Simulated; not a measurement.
# Simulated STM of Au(321)

Wanted: filled- and empty-state images of Au(321).

Calculated with an electronic-structure code; plane-wave DFT, PBE, built-in PAW, in the first sound run; inputs show where later runs differ.

### 1. The structure

The cell holds 17 atoms: 17 Au. Its edges and angles: a = 4.997 Å, b = 6.451 Å, c = 25.723 Å, α = 90.0°, β = 90.0°, γ = 105.0°. Vacuum lies along c.

### 2. Relaxing the slab

The structure is relaxed first, because levels and dipoles at a surface follow the positions of the outer atoms.

File input.yaml:

```yaml
crystal:
  lattice:
    - [4.99695908, 0.0, 0.0]
    - [-1.66565303, 6.23230295, 0.0]
    - [0.0, 0.0, 25.723406936]
  atoms:
    - { symbol: Au, position: [0.28571429, 0.35714286, 0.3304383444] }
    - { symbol: Au, position: [0.71428571, 0.14285714, 0.3516335513] }
    - { symbol: Au, position: [0.14285714, 0.92857143, 0.3728287583] }
    - { symbol: Au, position: [0.57142857, 0.71428571, 0.3940239652] }
    - { symbol: Au, position: [0.0, 0.5, 0.4152191722] }
    - { symbol: Au, position: [0.42857143, 0.28571429, 0.4364143791] }
    - { symbol: Au, position: [0.85714286, 0.07142857, 0.4576095861] }
    - { symbol: Au, position: [0.28571429, 0.85714286, 0.478804793] }
    - { symbol: Au, position: [0.71428571, 0.64285714, 0.5] }
    - { symbol: Au, position: [0.14285714, 0.42857143, 0.521195207] }
    - { symbol: Au, position: [0.57142857, 0.21428571, 0.5423904139] }
    - { symbol: Au, position: [0.0, 0.0, 0.5635856209] }
    - { symbol: Au, position: [0.42857143, 0.78571429, 0.5847808278] }
    - { symbol: Au, position: [0.85714286, 0.57142857, 0.6059760348] }
    - { symbol: Au, position: [0.28571429, 0.35714286, 0.6271712417] }
    - { symbol: Au, position: [0.71428571, 0.14285714, 0.6483664487] }
    - { symbol: Au, position: [0.14285714, 0.92857143, 0.6695616556] }
kpoints:
  mp_grid: { grid: [6, 5, 1] }
hamiltonian:
  xc: pbe
scf:
  occupations: { method: fermi_dirac, width: 0.1 }
  convergence: { dr2_threshold: 1.0e-08 }
efield:
  axis: 3
  dipole_correction: true
  ramp_position: 0.97
  ramp_width: 0.06
relax:
  f_tol: 0.015
  max_steps: 90
  constraints: [{ sites: [0, 1, 2, 3, 4] }]
output:
  write_potential: true
  write_density: true
  volumetric_format: npy
```

Started as:

```sh
dft run input.yaml --threads 4 --pin off --max-ram 12288MiB --backend cpu --events-out ev --progress --plain --runs-dir out
```

Numbers of over 12 decimals in the logs are rounded to 6 here.

Log:

```text
Engine: dft, aarch64-unknown-linux-gnu
Pseudopotentials: kind: paw
Pseudopotential: Au, paw, valence charge 19, recommended cutoff 420 eV (normal), Au.paw
Functional definition: PBE
  parameter kappa = 0.804
  parameter beta = 0.066725
  exchange = pbe_x(kappa = kappa, mu = beta*pi^2/3)
  correlation = pbe_c(beta = beta)
Crystal: 17 atoms, lattice volume = 801.093 Å³
Basis set: ecut = 420 eV, 15685 PW (Γ), exchange–correlation on 72×90×360 points (8 copies of the dense FFT grid, shifted against one another)
Bands: 194, of which v1, the nominal top of the filled ones, is band 162 counted from 1 (161 counted from 0)
Symmetry: 1 space group operations
k-points: 16 of 30 (time reversal used)
Non-local potential: Au, projectors of the file, l = 0: 3, l = 1: 2, l = 2: 2, l = 3: 1
PAW form: soft (Blöchl's): semilocal exchange-correlation on the pseudo side does not see the compensation charge
PAW one-centre angular grid: Au, 590 points (default); XC on 64 Gauss nodes
Initial density: superposition of atomic densities (neutral atoms: chi_scale 0, normalization atom), corrected by the library's trained network
Initial wavefunctions: pseudopotential atomic-orbital guess
Functional: x = pbe(κ = 0.804, μ = 0.219515), c = pbe(β = 0.066725)
SCF iter   1: F=—  HF=-223534.855755 eV  |F-HF|=—  |Δ(HF+E_count)|=         —  Δρ=2.44e-3  dr2=6.99e-1  ethr=1.77e-3  p=-0.000 e·Å  D=-2.56e-10 V/Å  ΔV_dip=0.00 eV  dr2_dipole=3.23e-9  V_vac-E_F(+/−)=4.61/4.61 eV  ⟨swp⟩=7.0  Hψ=12459  notcnv=0  defer=195
efield: sawtooth ramp at fractional position 0.9700 (set: `efield.ramp_position`, or a place that a band, a saddle search or an elastic batch's reference lends), width 0.0600; the density the first Hamiltonian is built on has a dipole p = -0.000 e·Å; the dipole correction subtracts the counter field D = -2.56e-10 V/Å, which shifts the + side's vacuum level by +0.00 eV against the − side's; the planar-averaged density in the ramp window peaks in size at 3.7e-6 e/Å³
preconditioner: auto → LDOS  [metal: Δε(μ)=0.027 eV  Ē_g=8.713 eV  σ=0.100 eV  W_gap=0.07  n_scr=170 (ndim 8)  ℏωp=17.9 eV  f_vac=0.585  D(μ)=5.14/eV (n_scr^D=14)  β→1.0]
SCF iter   2: F=—  HF=-223534.868246 eV  |F-HF|=—  |Δ(HF+E_count)|=   1.25e-2  Δρ=2.10e-3  dr2=1.59e-1  ethr=2.17e-4  p=0.000 e·Å  D=2.09e-5 V/Å  ΔV_dip=-0.00 eV  dr2_dipole=7.80e-11  V_vac-E_F(+/−)=5.10/5.10 eV  ⟨swp⟩=2.0  Hψ=4909  notcnv=0  defer=302
SCF iter   3: F=—  HF=-223534.848058 eV  |F-HF|=—  |Δ(HF+E_count)|=   2.02e-2  Δρ=4.00e-4  dr2=1.57e-3  ethr=4.93e-5  p=-0.000 e·Å  D=-2.21e-6 V/Å  ΔV_dip=0.00 eV  dr2_dipole=3.58e-10  V_vac-E_F(+/−)=4.99/4.99 eV  ⟨swp⟩=2.0  Hψ=4191  notcnv=0  defer=302
SCF iter   4: F=—  HF=-223534.848375 eV  |F-HF|=—  |Δ(HF+E_count)|=   3.17e-4  Δρ=1.50e-4  dr2=3.69e-4  ethr=4.87e-7  p=0.000 e·Å  D=4.26e-6 V/Å  ΔV_dip=-0.00 eV  dr2_dipole=7.32e-10  V_vac-E_F(+/−)=5.01/5.01 eV  ⟨swp⟩=3.1  Hψ=6172  notcnv=0  defer=302
SCF iter   5: F=—  HF=-223534.848361 eV  |F-HF|=—  |Δ(HF+E_count)|=   1.39e-5  Δρ=4.05e-5  dr2=1.76e-5  ethr=1.14e-7  p=-0.000 e·Å  D=-3.19e-7 V/Å  ΔV_dip=0.00 eV  dr2_dipole=1.17e-10  V_vac-E_F(+/−)=5.01/5.01 eV  ⟨swp⟩=2.4  Hψ=4651  notcnv=0  defer=302
SCF iter   6: F=—  HF=-223534.848285 eV  |F-HF|=—  |Δ(HF+E_count)|=   7.67e-5  Δρ=1.48e-5  dr2=1.84e-6  ethr=5.45e-9  p=0.000 e·Å  D=7.22e-8 V/Å  ΔV_dip=-0.00 eV  dr2_dipole=1.43e-12  V_vac-E_F(+/−)=5.01/5.01 eV  ⟨swp⟩=3.1  Hψ=6454  notcnv=0  defer=300
SCF iter   7: F=—  HF=-223534.848286 eV  |F-HF|=—  |Δ(HF+E_count)|=   1.81e-6  Δρ=4.43e-6  dr2=1.31e-7  ethr=5.70e-10  p=0.000 e·Å  D=2.42e-8 V/Å  ΔV_dip=-0.00 eV  dr2_dipole=3.11e-14  V_vac-E_F(+/−)=5.01/5.01 eV  ⟨swp⟩=2.1  Hψ=4305  notcnv=0  defer=300
SCF iter   8: F=—  HF=-223534.848287 eV  |F-HF|=—  |Δ(HF+E_count)|=   3.17e-7  Δρ=1.24e-6  dr2=1.56e-8  ethr=3.10e-12  p=-0.000 e·Å  D=-3.35e-8 V/Å  ΔV_dip=0.00 eV  dr2_dipole=4.13e-13  V_vac-E_F(+/−)=5.01/5.01 eV  ⟨swp⟩=10.8  Hψ=22267  notcnv=0
SCF iter   9: F=-223534.848287 eV  HF=-223534.848287 eV  |F-HF|=1.57e-8  |Δ(HF+E_count)|=   1.65e-8  Δρ=3.15e-7  dr2=8.47e-10  ethr=3.10e-12  p=-0.000 e·Å  D=-4.67e-9 V/Å  ΔV_dip=0.00 eV  dr2_dipole=2.04e-14  V_vac-E_F(+/−)=5.01/5.01 eV  ⟨swp⟩=9.1  Hψ=19688  notcnv=0
SCF 1 converged in 9 iterations: F = -223534.848287 eV  dr2 = 8.47e-10
  greatest PAW one-centre occupation: 1.000 electrons in one spin orbital (limit 2), on the Au atom at site 3 (counted from 0), in its partial waves of l = 0
relax step   1: F+E_penalty+E_count = -223534.84828668 eV  Δ(F+E_penalty+E_count) = +0.000e0 eV  max|allowed force component| = 7.499e-1 eV/Å  Δτ_max = 0.0000 Å  (9 SCF iters, accepted)
Initial density: handed on by an earlier stage of this run
Initial wavefunctions: those handed on with the density
iter 1 solved again at ethr=5.08e-5 eV; its pass at ethr=3.10e-3 eV (dr2=1.64e-1 eV) is discarded
SCF iter   1: F=—  HF=-223535.137655 eV  |F-HF|=—  |Δ(HF+E_count)|=         —  Δρ=4.27e-3  dr2=1.55e-1  ethr=5.08e-5  p=-0.000 e·Å  D=-1.03e-7 V/Å  ΔV_dip=0.00 eV  dr2_dipole=3.28e-3  V_vac-E_F(+/−)=5.04/5.04 eV  ⟨swp⟩=2.0  Hψ=12265  notcnv=0  defer=299
efield: sawtooth ramp at fractional position 0.9700 (set: `efield.ramp_position`, or a place that a band, a saddle search or an elastic batch's reference lends), width 0.0600; the density the first Hamiltonian is built on has a dipole p = -0.000 e·Å; the dipole correction subtracts the counter field D = -1.03e-7 V/Å, which shifts the + side's vacuum level by +0.00 eV against the − side's; the planar-averaged density in the ramp window peaks in size at 2.4e-6 e/Å³
preconditioner: auto → LDOS  [metal: Δε(μ)=0.020 eV  Ē_g=8.769 eV  σ=0.100 eV  W_gap=0.05  n_scr=170 (ndim 8)  ℏωp=17.9 eV  f_vac=0.582  D(μ)=5.17/eV (n_scr^D=14)  β→1.0]
SCF iter   2: F=—  HF=-223535.138775 eV  |F-HF|=—  |Δ(HF+E_count)|=   1.12e-3  Δρ=2.73e-3  dr2=1.71e-1  ethr=4.78e-5  p=0.002 e·Å  D=4.75e-4 V/Å  ΔV_dip=-0.01 eV  dr2_dipole=1.82e-2  V_vac-E_F(+/−)=4.99/5.00 eV  ⟨swp⟩=2.1  Hψ=4988  notcnv=0  defer=299
SCF iter   3: F=—  HF=-223535.103198 eV  |F-HF|=—  |Δ(HF+E_count)|=   3.56e-2  Δρ=5.09e-4  dr2=2.89e-3  ethr=4.78e-5  p=-0.007 e·Å  D=-1.63e-3 V/Å  ΔV_dip=0.04 eV  dr2_dipole=1.87e-4  V_vac-E_F(+/−)=5.05/5.01 eV  ⟨swp⟩=2.0  Hψ=4748  notcnv=0  defer=299
SCF iter   4: F=—  HF=-223535.102960 eV  |F-HF|=—  |Δ(HF+E_count)|=   2.38e-4  Δρ=2.14e-4  dr2=6.97e-4  ethr=8.95e-7  p=-0.006 e·Å  D=-1.33e-3 V/Å  ΔV_dip=0.03 eV  dr2_dipole=3.48e-5  V_vac-E_F(+/−)=5.04/5.01 eV  ⟨swp⟩=3.4  Hψ=7150  notcnv=0  defer=299
[...]
relax step   4: F+E_penalty+E_count = -223535.22085929 eV  Δ(F+E_penalty+E_count) = -9.834e-3 eV  max|allowed force component| = 1.921e-2 eV/Å  Δτ_max = 0.0887 Å  (9 SCF iters, accepted)
SCF iter   1: F=—  HF=-223535.223131 eV  |F-HF|=—  |Δ(HF+E_count)|=         —  Δρ=8.62e-4  dr2=4.61e-3  ethr=1.78e-5  p=-0.009 e·Å  D=-1.93e-3 V/Å  ΔV_dip=0.05 eV  dr2_dipole=7.47e-5  V_vac-E_F(+/−)=5.07/5.02 eV  ⟨swp⟩=3.2  Hψ=5820  notcnv=0  defer=301
efield: sawtooth ramp at fractional position 0.9700 (set: `efield.ramp_position`, or a place that a band, a saddle search or an elastic batch's reference lends), width 0.0600; the density the first Hamiltonian is built on has a dipole p = -0.009 e·Å; the dipole correction subtracts the counter field D = -1.93e-3 V/Å, which shifts the + side's vacuum level by +0.05 eV against the − side's; the planar-averaged density in the ramp window peaks in size at 1.1e-6 e/Å³
preconditioner: auto → LDOS  [metal: Δε(μ)=0.041 eV  Ē_g=8.645 eV  σ=0.100 eV  W_gap=0.10  n_scr=170 (ndim 8)  ℏωp=17.9 eV  f_vac=0.575  D(μ)=4.91/eV (n_scr^D=14)  β→1.0]
SCF iter   2: F=—  HF=-223535.222419 eV  |F-HF|=—  |Δ(HF+E_count)|=   7.12e-4  Δρ=4.55e-4  dr2=2.67e-3  ethr=1.43e-6  p=-0.008 e·Å  D=-1.77e-3 V/Å  ΔV_dip=0.05 eV  dr2_dipole=8.17e-6  V_vac-E_F(+/−)=5.07/5.03 eV  ⟨swp⟩=3.2  Hψ=6943  notcnv=0  defer=301
SCF iter   3: F=—  HF=-223535.221579 eV  |F-HF|=—  |Δ(HF+E_count)|=   8.40e-4  Δρ=9.20e-5  dr2=1.31e-4  ethr=8.28e-7  p=-0.008 e·Å  D=-1.72e-3 V/Å  ΔV_dip=0.04 eV  dr2_dipole=1.31e-5  V_vac-E_F(+/−)=5.07/5.03 eV  ⟨swp⟩=2.0  Hψ=4674  notcnv=0  defer=301
SCF iter   4: F=—  HF=-223535.221614 eV  |F-HF|=—  |Δ(HF+E_count)|=   3.53e-5  Δρ=2.79e-5  dr2=1.29e-5  ethr=4.05e-8  p=-0.008 e·Å  D=-1.84e-3 V/Å  ΔV_dip=0.05 eV  dr2_dipole=2.53e-7  V_vac-E_F(+/−)=5.07/5.02 eV  ⟨swp⟩=2.4  Hψ=5058  notcnv=0  defer=301
SCF iter   5: F=—  HF=-223535.221508 eV  |F-HF|=—  |Δ(HF+E_count)|=   1.07e-4  Δρ=7.84e-6  dr2=5.70e-7  ethr=3.98e-9  p=-0.008 e·Å  D=-1.82e-3 V/Å  ΔV_dip=0.05 eV  dr2_dipole=4.99e-8  V_vac-E_F(+/−)=5.07/5.02 eV  ⟨swp⟩=2.9  Hψ=5175  notcnv=0  defer=301
SCF iter   6: F=—  HF=-223535.221508 eV  |F-HF|=—  |Δ(HF+E_count)|=   1.17e-7  Δρ=2.45e-6  dr2=4.80e-8  ethr=1.76e-10  p=-0.008 e·Å  D=-1.83e-3 V/Å  ΔV_dip=0.05 eV  dr2_dipole=3.16e-11  V_vac-E_F(+/−)=5.07/5.02 eV  ⟨swp⟩=2.5  Hψ=4737  notcnv=0  defer=301
SCF iter   7: F=-223535.221508 eV  HF=-223535.221508 eV  |F-HF|=2.13e-8  |Δ(HF+E_count)|=   3.76e-8  Δρ=7.31e-7  dr2=3.01e-9  ethr=3.10e-12  p=-0.008 e·Å  D=-1.83e-3 V/Å  ΔV_dip=0.05 eV  dr2_dipole=1.38e-10  V_vac-E_F(+/−)=5.07/5.02 eV  ⟨swp⟩=9.9  Hψ=20753  notcnv=0
SCF 5 converged in 7 iterations: F = -223535.221508 eV  dr2 = 3.01e-9
relax step   5: F+E_penalty+E_count = -223535.22150777 eV  Δ(F+E_penalty+E_count) = -6.485e-4 eV  max|allowed force component| = 1.214e-2 eV/Å  Δτ_max = 0.0286 Å  (7 SCF iters, accepted)
NSCF: frozen V_eff on 16 k-points
the band table was solved once a step of the walk had ended and its energy, with any forces and stress, was formed, with the checks that follow a solve (15508 applications of the Hamiltonian). They found nothing against the state; the energy, forces and stress were not computed again (output.eigenvalues in the input reference)
WARN: The output density's exchange-correlation potential varies sharply where the density is thin. Do not read a vacuum level from v_tot or v_xc, or from such a field of the output density. On a cell that repeats whose density bears no net charge and no dipole along the vacuum's axis use v_es (v_loc + v_h of the components); under efield.dipole_correction with no amplitude use v_es + v_field, which holds any externa [...]
SCF converged after 7 iterations
Free energy (F): -223535.221508 eV
Harris-Foulkes:  -223535.221508 eV  (|F-HF|=2.13e-8)
Internal energy: -223535.056239 eV  (E = F + TS)
E sigma→0 (E₀):  -223535.138873 eV
Entropy (-TS):   -0.165269 eV (-9.722 meV/atom)
Fermi energy:    4.148849 eV
Dipole field:    D = -0.001818 V/Å  (p = -0.008049 e·Å, saw-weighted, corrected)
Work function:   Φ+ = 5.0714 eV   Φ− = 5.0247 eV
Levels:          The Fermi level and band energies are counted from a zero that moves with the ramp; work functions are not
--- Per-component energies (eV) ---
  E_band       = -8685.695540
  E_kinetic    = 10270.549625
  E_local      = -534874.210733  (includes V_loc(G=0)·N_el)
  E_nonlocal   = 1265.565275
  E_hartree    = 262733.825950
  E_xc         = -3864.502099
  E_vxc        = -4662.264573  (∫ρ·V_xc dr)
  E_paw        = -165017.450024  (= ΣΔE_a)
  E_vpaw       = -6153.102868  (= ΣTr[D̂ρ^β])
  E_aug_tail   = 0.024497  (compensation charges beyond the density's cutoff)
  E_efield     = 0.000007  (sawtooth field / dipole correction)
  E_vefield    = 0.092746  (∫n·V_field dr)
  E_ewald      = 205951.141262
  E_smearing   = -0.165269  (= −TS)
  E_closure    = -0.000000  (closes the sum)
  Σ components = -223535.221508   (vs F -223535.221508, Δ=0.00e0)
--- Forces (eV/Å), atoms counted from 1 ---
  atom   1  Au     0.04802945    -0.25913680     0.52636235
  atom   2  Au    -0.02053670     0.00652498     0.02007578
  atom   3  Au    -0.00246036     0.00069472    -0.08071168
  atom   4  Au     0.00197277     0.05021805    -0.31283682
  atom   5  Au    -0.03003573     0.21681071    -0.15580797
  atom   6  Au     0.00045101     0.00063026     0.00706238
  atom   7  Au     0.00027377     0.00137298     0.00355772
  atom   8  Au     0.00055040     0.00077920     0.00027801
  atom   9  Au    -0.00096395    -0.00117739    -0.00431205
  atom  10  Au     0.00149925    -0.00414142    -0.01213982
  atom  11  Au     0.00172314    -0.00760698    -0.00702973
  atom  12  Au    -0.00083462    -0.00103463    -0.00293726
  atom  13  Au    -0.00149836     0.00333834     0.00296431
  atom  14  Au     0.00227795    -0.00069314     0.01152930
  atom  15  Au     0.00013927    -0.00052066     0.00804982
  atom  16  Au    -0.00059685    -0.00422310    -0.00222592
  atom  17  Au    -0.00000042    -0.00178780    -0.00186266
  max |Σ_I F_I| component: 4.73e-5 eV/Å
--- Band table (eV; the first three rows and the last of 16) ---
  k-point 0: bands = [... 158 lower, 3.3522, 4.1892, 4.3445, 4.7490, 5.4240, 5.6624, 5.7511, 6.0241, ... 28 higher]
  k-point 1: bands = [... 158 lower, 3.2808, 4.1027, 4.8252, 5.0928, 5.3924, 5.7500, 5.8698, 5.9751, ... 28 higher]
  k-point 2: bands = [... 158 lower, 2.8838, 3.5758, 4.4482, 4.6748, 5.1274, 5.5771, 6.2079, 6.5437, ... 28 higher]
  k-point 15: bands = [... 158 lower, 2.8622, 3.0881, 3.1751, 3.4887, 3.8319, 3.9550, 4.7708, 5.2039, ... 28 higher]
--- Relaxed structure (5 steps of the walk, 5 accepted, 0 SCFs on fresh bases) ---
  F+E_penalty+E_count = -223535.22150777 eV   max|allowed force component| = 1.214e-2 eV/Å
  atoms:
    - { symbol: Au, position: [0.285714, 0.357143, 0.330438] }
    - { symbol: Au, position: [0.714286, 0.14285714, 0.351634] }
    - { symbol: Au, position: [0.142857, 0.92857143, 0.3728287583] }
    - { symbol: Au, position: [0.571429, 0.71428571, 0.394024] }
    - { symbol: Au, position: [-2.7755575615628914e-17, 0.5, 0.415219] }
    - { symbol: Au, position: [0.431324, 0.285548, 0.439489] }
    - { symbol: Au, position: [0.856075, 0.065847, 0.462560] }
    - { symbol: Au, position: [0.284272, 0.847038, 0.484573] }
    - { symbol: Au, position: [0.712130, 0.628564, 0.506293] }
    - { symbol: Au, position: [0.140600, 0.416185, 0.528437] }
    - { symbol: Au, position: [0.567852, 0.199405, 0.550599] }
    - { symbol: Au, position: [-0.00628243, -0.022433, 0.570739] }
    - { symbol: Au, position: [0.432475, 0.757364, 0.597572] }
    - { symbol: Au, position: [0.859047, 0.551332, 0.623025] }
    - { symbol: Au, position: [0.289700, 0.346597, 0.641765] }
    - { symbol: Au, position: [0.715015, 0.125327, 0.659879] }
    - { symbol: Au, position: [0.146162, 0.925257, 0.675283] }
```

Elapsed: 10 min, on 4 threads of Arm Neoverse V1, shared host; peak memory 3.6 GiB.

The steps of the relaxation:

| step | energy less that of the first step (eV) | largest force component (eV/Å) |
| --- | --- | --- |
| 1 | 0.0000 | 0.7499 |
| 2 | -0.2544 | 0.2265 |
| 3 | -0.3627 | 0.1079 |
| 4 | -0.3726 | 0.0192 |
| 5 | -0.3732 | 0.0121 |

The atoms that moved most (Å):

| atom | dx | dy | dz | length |
| --- | --- | --- | --- | --- |
| Au14 | 0.043 | -0.125 | 0.439 | 0.458 |
| Au15 | 0.037 | -0.066 | 0.375 | 0.383 |
| Au13 | 0.067 | -0.177 | 0.329 | 0.379 |
| Au16 | 0.033 | -0.109 | 0.296 | 0.317 |
| Au12 | 0.006 | -0.140 | 0.184 | 0.231 |
| Au11 | 0.007 | -0.093 | 0.211 | 0.231 |
| Au10 | 0.009 | -0.077 | 0.186 | 0.202 |
| Au9 | 0.013 | -0.089 | 0.162 | 0.185 |

This step gave:

| Item | Value |
| --- | --- |
| energy at zero smearing | -223535.1389 eV |
| work function, upper face | 5.071 eV |
| work function, lower face | 5.025 eV |
| dipole along the normal | -0.008049 e·Å |
| step between the vacuum levels | 0.04676 eV |

The relaxation took 5 steps and lowered the energy by 0.37 eV; the largest force on the free atoms ends at 0.012 eV/Å.

The work function of the upper face is 5.07 eV.

(Part 1 of 3 ends here.)

[Logs are printed without paths, hosts, clocks, repeated set-up lines and the standing remarks that a program may print on its own settings, such as how far it seeks lower states.]

[Hosts, paths, dates, database ids (printed as entryN), source tags and the programs' standing remarks are cut or masked in the printed files.]
